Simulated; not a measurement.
# Band gap of SnSe2/SnSe2 (1T multilayer) from density functionals to GW

Aim: the gap of SnSe2/SnSe2 (1T multilayer) at several levels of theory on one structure, with the time that each takes.

Program: an electronic-structure code. Level of theory: density functionals, hybrids and G0W0, plane waves, PAW. Results are calculated unless marked as measured.

Report form: the programs' logs are mostly left out.

In doubt: masses and optical values from hybrid runs of this build are listed as unsure (step 6), which bears on the screening that GW takes from such a start.

### 1. Starting point

The cell holds 6 atoms: 2 Sn and 4 Se. Cell: a = 3.839 Å, b = 3.839 Å, c = 41.500 Å, α = 90.0°, β = 90.0°, γ = 120.0°. It derives from Se2Sn1. Regions: layer 1 (SnSe2), 3 atoms (1 Sn and 2 Se); layer 2 (SnSe2), 3 atoms (1 Sn and 2 Se). Vacuum lies along c.

The structure was relaxed with PBE-D3(BJ). At the settings of the band run the largest force is still 0.10 eV/Å. The runs that relaxed it are not among those shown. The Coulomb interaction is cut off across the vacuum.

### 2. PBE on the 6×6×1 mesh

The cheap functional maps the bands first; the places of the edges decide which points the dearer methods must see.

This step: DFT, PBE, plane waves, PAW; PAW set soft_1.

Input file input.yaml:

```yaml
crystal:
  lattice:
    - [3.8393244952, 0.0, 0.0]
    - [-1.9196622476, 3.3249525462, 0.0]
    - [0.0, 0.0, 41.5]
  atoms:
    - { symbol: Sn, position: [0.0, 0.0, 0.4280748414] }
    - { symbol: Se, position: [0.3333333333, 0.6666666667, 0.4664791567] }
    - { symbol: Se, position: [0.6666666667, 0.3333333333, 0.3896829254] }
    - { symbol: Sn, position: [0.0, 0.0, 0.5719251586] }
    - { symbol: Se, position: [0.3333333333, 0.6666666667, 0.6103170746] }
    - { symbol: Se, position: [0.6666666667, 0.3333333333, 0.5335208433] }
  periodic: [true, true, false]
kpoints:
  mp_grid: { grid: [6, 6, 1] }
  band_path:
    path:
      - [0, 0, 0]
      - [0.5, 0, 0]
      - [0.3333333333333, 0.3333333333333, 0]
      - [0, 0, 0]
    npoints: 10
hamiltonian:
  xc: pbe
  pseudopotentials: { kind: paw, paw: { folder: soft_1 } }
scf:
  occupations: { method: fermi_dirac, width: 0.02 }
  n_extra_bands: 6
output:
  eigenvalues: true
  forces: true
  stress: true
  write_density: true
  write_potential: true
  elf: true
  volumetric_format: npy
```

Launch:

```sh
$ dft run input.yaml --threads 3 --pin off --max-ram 92160MiB --backend cuda --events-out ev --progress --plain --runs-dir out --devices 1 --max-vram 13GiB
```

It took 12 s on 1 × NVIDIA H100 80GB HBM3 (shared by 6 runs) with 3 threads of AMD EPYC 7R13 (Zen 3), shared host; peak memory 1.1 GiB.

This step gave:

```
filled bands                    : 46
gap                             : 0.6642 eV
valence top at                  : k = (0.150, 0.000, 0.000)
conduction bottom at            : M
least direct gap                : 0.9350 eV
cell height                     : 41.5 Å
thickness between outer atoms   : 9.156 Å
ionisation potential (top face) : 5.940 eV
electron affinity (top face)    : 5.276 eV
```

The gap is indirect, with the least direct gap 0.27 eV higher.

### 3. PBE+SOC on the 6×6×1 mesh

The many-body steps leave out spin-orbit coupling, so its effect is taken from a two-component run, with twice the bands.

This step: DFT, PBE with spin-orbit coupling, plane waves, PAW; PAW set soft_1.

Edit input.yaml of step 2 so:

```diff
@@ -17,13 +17,16 @@
     path:
-      - [0, 0, 0]
-      - [0.5, 0, 0]
-      - [0.3333333333333, 0.3333333333333, 0]
-      - [0, 0, 0]
-    npoints: 10
+      - [0.0, 0.0, 0.0]
+      - [0.5, 0.0, 0.0]
+      - [0.3333333333, 0.3333333333, 0.0]
+      - [0.15, 0.0, 0.0]
+    npoints: 1
 hamiltonian:
   xc: pbe
-  pseudopotentials: { kind: paw, paw: { folder: soft_1 } }
+  pseudopotentials: { kind: paw_fr, paw: { folder: soft_1 } }
 scf:
   occupations: { method: fermi_dirac, width: 0.02 }
-  n_extra_bands: 6
+  n_extra_bands: 12
+magnetization:
+  noncollinear: true
+  spin_orbit: true
 output:
@@ -32,5 +35 @@
   stress: true
-  write_density: true
-  write_potential: true
-  elf: true
-  volumetric_format: npy
```

Elapsed: 10 s, on 1 × NVIDIA H100 80GB HBM3 (shared by 6 runs) with 3 threads; peak memory 1.3 GiB.

This step gave:

| Property | Result |
| --- | --- |
| gap | 0.6474 eV |
| valence top at | k = (0.150, 0.000, 0.000) |
| conduction bottom at | M |
| least direct gap | 0.9423 eV |
| cell height | 41.5 Å |
| thickness between outer atoms | 9.156 Å |
| ionisation potential (top face) | 5.905 eV |
| electron affinity (top face) | 5.257 eV |

The gap stands −0.02 eV against PBE.

### 4. HSE06 on the 6×6×1 mesh

HSE06 mixes in a quarter of exact exchange at short range. Exchange couples all pairs of k points, which makes a full band path dear, so levels are read on the mesh and at chosen points.

This step: DFT, HSE06, plane waves, PAW; PAW set soft_1.

input.yaml, the sections that differ from step 3:

```yaml
hamiltonian:
  xc: hse06
  pseudopotentials: { kind: paw, paw: { folder: soft_1 } }
scf:
  occupations: { method: fixed }
  n_extra_bands: 6
output:
  eigenvalues: true
  write_density: true
  write_potential: true
  elf: true
  volumetric_format: npy
# crystal, kpoints: as in step 3
# magnetization: removed
```

Run time: 47 s. Hardware: 1 × NVIDIA H100 80GB HBM3 (shared by 6 runs) with 3 threads; peak memory 1.7 GiB.

Numbers from this step:

* gap: 1.290 eV
* valence top at: k = (0.150, 0.000, 0.000)
* conduction bottom at: M
* least direct gap: 1.590 eV
* ionisation potential (top face): 6.474 eV
* electron affinity (top face): 5.184 eV

The gap stands +0.63 eV against PBE.

### 5. G0W0@PBE, 6×6×1 mesh, 704 empty bands, screening to 70 eV, PAW set soft_1 files

Now the one-shot GW correction: screening in the RPA, then the self-energy of the levels asked for. This step takes PAW set soft_1 files.

This step: G0W0 on PBE, plane waves, PAW; PAW set soft_1.

Edit input.yaml of step 4 so:

```diff
@@ -15,11 +15,4 @@
   mp_grid: { grid: [6, 6, 1] }
-  band_path:
-    path:
-      - [0.0, 0.0, 0.0]
-      - [0.5, 0.0, 0.0]
-      - [0.3333333333, 0.3333333333, 0.0]
-      - [0.15, 0.0, 0.0]
-    npoints: 1
 hamiltonian:
-  xc: hse06
+  xc: pbe
   pseudopotentials: { kind: paw, paw: { folder: soft_1 } }
@@ -27,8 +20,8 @@
   occupations: { method: fixed }
-  n_extra_bands: 6
-output:
-  eigenvalues: true
-  write_density: true
-  write_potential: true
-  elf: true
-  volumetric_format: npy
+  convergence: { dr2_threshold: 1.0e-10 }
+gw:
+  n_empty_bands: 704
+  ecut_chi: 70.0
+  qp_bands: [v2, c2]
+  qp_kpoints: band_edges
+  screening: { model: contour_deformation }
```

Elapsed: 59 s, on 1 × NVIDIA H100 80GB HBM3 (shared by 6 runs) with 3 threads; peak memory 2.8 GiB.

This step gave:

```yaml
bands_summed: 750
plane_waves_in_the_screening_matrix: 747
g0w0_gap_on_the_mesh: 1.318 eV
k_of_the_valence_top: 0, 0.1667, 0
k_of_the_conduction_bottom: 0, -0.5, 0
starting_gap_on_the_mesh: 0.6673 eV
least_direct_g0w0_gap_on_the_computed_points: 1.609 eV
```

The gap on the mesh goes from 0.67 eV to 1.32 eV, a correction of +0.65 eV. Between the two edge states, bare exchange in place of the xc potential would open the gap by 4.95 eV, and correlation takes back 4.30 eV.

### 6. G0W0@HSE06, 6×6×1 mesh, 327 empty bands, screening to 42 eV, PAW set soft_1 files

The same correction from a different start measures what one shot leaves open. Bands and cutoff are not those of the step before, so part of the change comes from them.

This step: G0W0 on HSE06, plane waves, PAW; PAW set soft_1.

Edit input.yaml of step 5 so:

```diff
@@ -16,3 +16,3 @@
 hamiltonian:
-  xc: pbe
+  xc: hse06
   pseudopotentials: { kind: paw, paw: { folder: soft_1 } }
@@ -20,6 +20,5 @@
   occupations: { method: fixed }
-  convergence: { dr2_threshold: 1.0e-10 }
 gw:
-  n_empty_bands: 704
-  ecut_chi: 70.0
+  n_empty_bands: 327
+  ecut_chi: 42
   qp_bands: [v2, c2]
```

Elapsed: 90 s, on 1 × NVIDIA H100 80GB HBM3 (shared by 6 runs) with 3 threads; peak memory 2.6 GiB.

Numbers from this step:

```yaml
bands_summed: 373
plane_waves_in_the_screening_matrix: 307
g0w0_gap_on_the_mesh: 1.691 eV
k_of_the_valence_top: 0, 0.1667, 0
k_of_the_conduction_bottom: 0, -0.5, 0
starting_gap_on_the_mesh: 1.293 eV
least_direct_g0w0_gap_on_the_computed_points: 2.014 eV
```

Against the run with 6×6×1 mesh, 704 empty bands, screening to 70 eV, PAW set soft_1 files on PBE, the gap moves by +0.37 eV, while the start moved by +0.63 eV.

### 7. The ladder

Times are wall times on 1 × NVIDIA H100 80GB HBM3 (shared by 6 runs) with 3 threads of AMD EPYC 7R13 (Zen 3), shared host, good to a factor of about two. G0W0 rows are gaps on the mesh, lowered by the amount that the mesh misses the start's edges, a rough step that assumes the same correction there, and left as they are where G0W0 moved an edge. Each GW time includes its own self-consistent start, and the row with a band path holds that path's cost.

```
     level   mesh  empty bands, cutoff  gap (eV)  least direct gap (eV)  time
       PBE  6×6×1                    -      0.66                   0.93  12 s
   PBE+SOC  6×6×1                    -      0.65                   0.94  10 s
     HSE06  6×6×1                    -      1.29                   1.59  47 s
  G0W0@PBE  6×6×1           704, 70 eV      1.31                      -  59 s
G0W0@HSE06  6×6×1           327, 42 eV      1.69                      -  90 s
```

### 8. Summary of results

```json
{
  "PBE": "0.66 eV",
  "PBE+SOC": "0.65 eV",
  "HSE06": "1.29 eV",
  "G0W0@PBE": "1.31 eV (750 bands)",
  "G0W0@HSE06": "1.69 eV (373 bands)",
  "how G0W0 is read": "gap on the mesh, lowered by the amount that the mesh misses the start's edges, a rough step that assumes the same correction there",
  "known limits": "not at the basis limit; coarse mesh for a sheet; no spin-orbit coupling"
}
```

The lowest rung within 0.25 eV of G0W0@PBE is HSE06 (1.29 eV), though that yardstick moves with the start of G0W0. Of the functionals, HSE06 lies nearest G0W0@PBE (−0.02 eV). The G0W0 values span 0.37 eV over their starting points, which themselves span 0.63 eV; the highest and lowest are at different counts of bands, so the spread is not like for like. Spin-orbit coupling changes the PBE gap by −0.02 eV; only rows marked SOC hold it. The G0W0 rows differ in bands and cutoff, so their differences hold a basis part of either sign. Bands and cutoff are finite, so the gap is not at the basis limit. The miss can reach some tenths of an eV and take either sign; the mesh is an error of its own. The mesh in the plane is coarse for a sheet; gap and any exciton binding can still move on denser ones.

[Paths, hosts, dates, memory and timing lines, banners, echoed tables and standing remarks are left out of the program output.]

[Logs are printed without paths, hosts, clocks, repeated set-up lines and the standing remarks that a program may print on its own settings, such as how far it seeks lower states.]

[Runs of the session that timed out or met a known fault of the program may be left out.]

[Cells called generated may have been cut or substituted from an entry of the Crystallography Open Database or the Materials Project.]

[Hosts, paths, dates, database ids (printed as entryN), source tags and the programs' standing remarks are cut or masked in the printed files.]
